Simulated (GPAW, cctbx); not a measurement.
# How far are the atoms of Mn2Cr from free atoms?

Question: by how much does bonding change the X-ray structure factors of Mn2Cr, and what does a routine refinement make of it?

The start was made by putting kin elements into a known structure type; the compound need not exist, or be stable, in this form. All numbers below are calculated.

## 1. Relax the structure

The density hangs on the geometry, so cell and atoms are relaxed first, with the symmetry held. The cutoff is set higher than for the density because stress converges slowly with plane waves.

Settings: GPAW 26.7.0, PBE, 570 eV, 5×5×5 k-points, Fermi–Dirac width 0.1 eV, spin-polarised, BFGS to 0.03 eV/Å.

```text
cell
1.0
     0.000000000    3.360000000    3.360000000
     3.360000000    0.000000000    3.360000000
     3.360000000    3.360000000    0.000000000
Mn Cr
4 2
Direct
0.125000000 0.625000000 0.125000000
0.125000000 0.125000000 0.625000000
0.625000000 0.125000000 0.125000000
0.125000000 0.125000000 0.125000000
0.750000000 0.750000000 0.750000000
0.500000000 0.500000000 0.500000000
```

```console
$ OMP_NUM_THREADS=1 mpirun -n 4 gpaw python run.py > gpaw.log
```

```text
BFGS:    0      -56.822631        0.850200
BFGS:    1      -56.852299        0.796280
BFGS:    2      -57.051389        0.110070
BFGS:    3      -57.055136        0.007351
cell  4.6066 4.6066 4.6066  60.00 60.00 60.00
volume 69.122 A^3, largest force 0.000 eV/A, largest stress 0.10 GPa
```

After 3 steps the volume has changed by -8.9 % and the energy by -0.233 eV; the largest stress left is 0.10 GPa. It took 2.9 min on 4 cores of Arm Neoverse V1 (shared host), peak memory 1.1 GiB.

Relaxed structure: Fd-3m (no. 227, origin choice 1), a = 6.5147 Å, b = 6.5147 Å, c = 6.5147 Å, α = 90.00°, β = 90.00°, γ = 90.00°.

```csv
atom,mult.,x,y,z
Mn1,16,3/8,1/8,7/8
Cr1,8,1/4,3/4,3/4
```

## 2. Density and charge transfer

X-rays see the whole electron density, so the PAW density is rebuilt with its core regions. Subtracting spherical free atoms from the same code cancels the cores and leaves the deformation density Δρ, the part due to bonding.

Settings: PBE, 450 eV, 6×6×6 k-points, Fermi–Dirac width 0.1 eV, spin-polarised; primitive cell of 6 atoms.

```console
$ OMP_NUM_THREADS=1 mpirun -n 4 gpaw python run.py > gpaw.log
```

```text
|iter:   1|       0s |  -50.911539 | +0.47 |       | +22.0252|
|iter:   2|       2s |  -50.990302 | -1.48 | -0.66 | +21.4077|
|iter:   3|       4s |  -67.191890 | -0.92 | -0.69 | +15.3426|
...
|iter:  27|      53s |  -56.903030c| -6.60 | -4.28c|  -1.0471|
|iter:  28|      55s |  -56.903031c| -7.34 | -4.95c|  -1.0472|
|iter:  29|      57s |  -56.903032c| -7.58c| -5.20c|  -1.0477|
```

```text
grid (48, 48, 48)  electrons 148.000  moved by bonding 1.615 e
deformation density beyond 0.5 A of the nuclei: max 0.172, min -0.238 e/A^3
atom        x       y       z   Voronoi charge  moment
Mn1    0.6250  0.1250  0.6250     -0.148       0.39
Mn2    0.6250  0.6250  0.1250     -0.148       0.39
Mn3    0.1250  0.6250  0.6250     -0.148       0.39
Mn4    0.6250  0.6250  0.6250     -0.148       0.39
Cr5    0.2500  0.2500  0.2500      0.295      -1.20
Cr6    0.0000  0.0000  0.0000      0.295      -1.20
mean inner potential of superposed free atoms 29.497 V
total magnetic moment -1.048 muB
```

Deformation density in a plane through the shortest contact of the Mn atom at the origin, in 0.01 e/Å³ (clipped at ±99); x from -1.6 to 3.9 Å, y from 2.4 down to -2.4 Å:

```text
  3   2   2   3   3   1   6   .   .   6   1   3   3   2   2   3
  2   1   2   3   3  -3  -7   .   .  -7  -3   3   3   2   1   2
  3   2   2   3   3   1   6   .   .   6   1   3   3   2   2   3
  3   3   3   3   3   5   6   2   2   6   5   3   3   3   3   3
  1   4   3  -2  -2   4   6   7   7   6   4  -2  -2   3   4   1
  1   5   3   1   .  11   1   6   6   1  11   .   1   3   5   1
  6   7   4  11   .   .   9   6   6   9   .   .  11   4   7   6
  1   7   4   0   . -11   1   4   4   1 -11   .   0   4   7   1
  7   7   7   5   3  -3  -1   3   3  -1  -3   3   5   7   7   7
  5   1   3   6   5   3   3   3   3   3   3   5   6   3   1   5
 12   .  14   2   2   3   3   2   2   3   3   2   2  14   .  12
-12   .   .  -5   0   3   3   1   1   3   3   0  -5   .   . -12
 11   .  13   2   2   3   3   2   2   3   3   2   2  13   .  11
```

Atoms in or within 0.15 Å of the plane: Mn (0.0, 0.0), Mn (1.1, 2.0), Mn (-1.1, -2.0), Mn (3.5, -2.0), Mn (2.3, 0.0) Å. Dots mark points within about 0.45 Å of a nucleus; large values next to them are atomic features.

Mn gains most (-0.15 e) and Cr loses most (+0.29 e), which isn't the order of electronegativity: valence and coordination count too, and Voronoi cells cut space at the midplane whatever the atoms' sizes. Along the shortest contact from the Mn atom at the map's origin, Mn–Mn at 2.30 Å, Δρ is +0.08 e/Å³ at the midpoint; the highest value on the line, +0.11, lies at the edge of the range, 0.5 Å from Mn, and is an atomic rather than a bond feature: a modest build-up. At the midpoints of other shortest contacts it is +0.03 (Mn–Cr, 2.70 Å) and +0.01 (Cr–Cr, 2.82 Å) e/Å³. Point values carry grid noise of about 0.01 e/Å³. The cell's moment is -1.05 μB; the largest inside an atomic sphere is -1.20 μB. The run needed 29 iterations, 71 s.

## 3. From the density to structure factors

The Fourier components of Δρ, added to those of the free atoms, give the static X-ray structure factors; the Mott–Bethe relation turns them into the Fourier components V of the potential that fast electrons feel.

```text
static structure factors of the conventional cell: F in electrons, V (Mott-Bethe) in volts
   h  k  l      d  |F| table  |F| free   |F| DFT   change   |V| free  |V| DFT  change %
   1  1  1  3.7613    54.390    54.895    57.033    2.139     2.191    1.689    -22.9
   0  2  2  2.3033   141.399   140.539   138.647   -1.892     4.526    4.692      3.7
   1  3  1  1.9643   230.598   229.417   226.953   -2.463     6.802    6.960      2.3
   2  2  2  1.8806   269.762   268.346   266.557   -1.789     7.719    7.824      1.4
   0  4  0  1.6287   131.471   130.696   130.239   -0.457     3.399    3.419      0.6
   1  3  3  1.4946    39.411    39.109    39.279    0.170     0.930    0.924     -0.7
   2  4  2  1.3298   102.583   102.666   101.858   -0.808     2.619    2.643      0.9
   3  3  3  1.2538   173.838   173.846   174.133    0.286     4.219    4.212     -0.2
   1  5  1  1.2538   173.838   173.846   173.415   -0.431     4.219    4.231      0.3
   0  4  4  1.1516   287.102   287.332   286.960   -0.371     6.699    6.707      0.1
   1  5  3  1.1012    31.745    31.632    31.568   -0.065     0.655    0.657      0.2
   2  4  4  1.0858     0.000     0.000     0.038    0.038     0.000    0.001        -
   0  6  2  1.0301    83.509    83.790    83.911    0.121     1.903    1.901     -0.1
   3  5  3  0.9935   143.524   143.900   143.907    0.007     3.139    3.139     -0.0
```

The largest X-ray change is -2.46 e on 131, 1.1 % of |F|. For electrons V goes as (Z − F)/g², so a change of F counts against Z − F, which is small at low angle and wherever the atoms' terms cancel: |V| of 111 moves by -22.9 % (2.19 to 1.69 V) against +3.9 % in |F|. The tabulated Hartree–Fock atoms differ from the free DFT atoms by up to 1.42 e, so the choice of reference atom matters too.

## 4. What a spherical-atom refinement makes of it

Routine crystallography fits spherical atoms. To see the bias, intensities are simulated from tabulated atoms plus the DFT change ΔF, so that bonding alone can misfit (2090 reflections of the full sphere, merged to the counts below, to 0.5 Å, 1.5 % proportional noise plus counting noise, assumed isotropic U as listed, Δρ smeared by the mean U) and refined with cctbx over different ranges.

```csv
range,data,R1,GooF,U Mn1 (true 0.0044),U Cr1 (true 0.0044),largest shift (Å),"Δρ max, min (e/Å³)"
all data,74,0.0040,1.83,0.0043,0.0043,0.0000,"0.12, -0.27"
"low resolution, d > 0.84",21,0.0048,2.81,0.0041,0.0041,0.0000,"0.10, -0.22"
"high order, d < 0.75",46,0.0029,1.22,0.0043,0.0042,0.0000,"0.11, -0.11"
"occupancies free, d > 0.7",33,0.0036,1.82,0.0042,0.0039,0.0000,"0.09, -0.11"
```

With all data GooF is 1.83, so the misfit of spherical atoms stands above the noise; the top residual peak lies 0.55 Å from Mn and 1.79 Å from Mn. No U is off by more than 3 s.u. at low resolution. Symmetry fixes every coordinate, so the shifts are zero by construction. With Mn1 held at 1 and the scale free, the other occupancies refine to Cr1 0.991(0.002), on sites that are all full: they absorb part of the misfit, and only ratios to the fixed site mean anything.

## 5. Answer

Bonding moves 1.61 e in the primitive cell of Mn2Cr and changes the structure factors of the conventional cell in the table above by at most 2.46 e (131, 1.1 %), and among reflections above 2 % of the strongest by up to 3.9 % (111). The shortest bond, Mn–Mn, has Δρ = +0.08 e/Å³ at its midpoint. With all data GooF is 1.83, so the misfit of spherical atoms stands above the noise. Limits: static density, frozen cores, no spin–orbit coupling; a ferromagnetic start is the only order tried, and the real ground state may be antiferromagnetic or insulating.

[Outputs are excerpts: Python notices, other lines and further rows are left out; steps that failed or that the build refused (PBEsol, TPSS) are not shown.]

[Logs are printed without paths, hosts, clocks, repeated set-up lines and the standing remarks that a program may print on its own settings, such as how far it seeks lower states.]
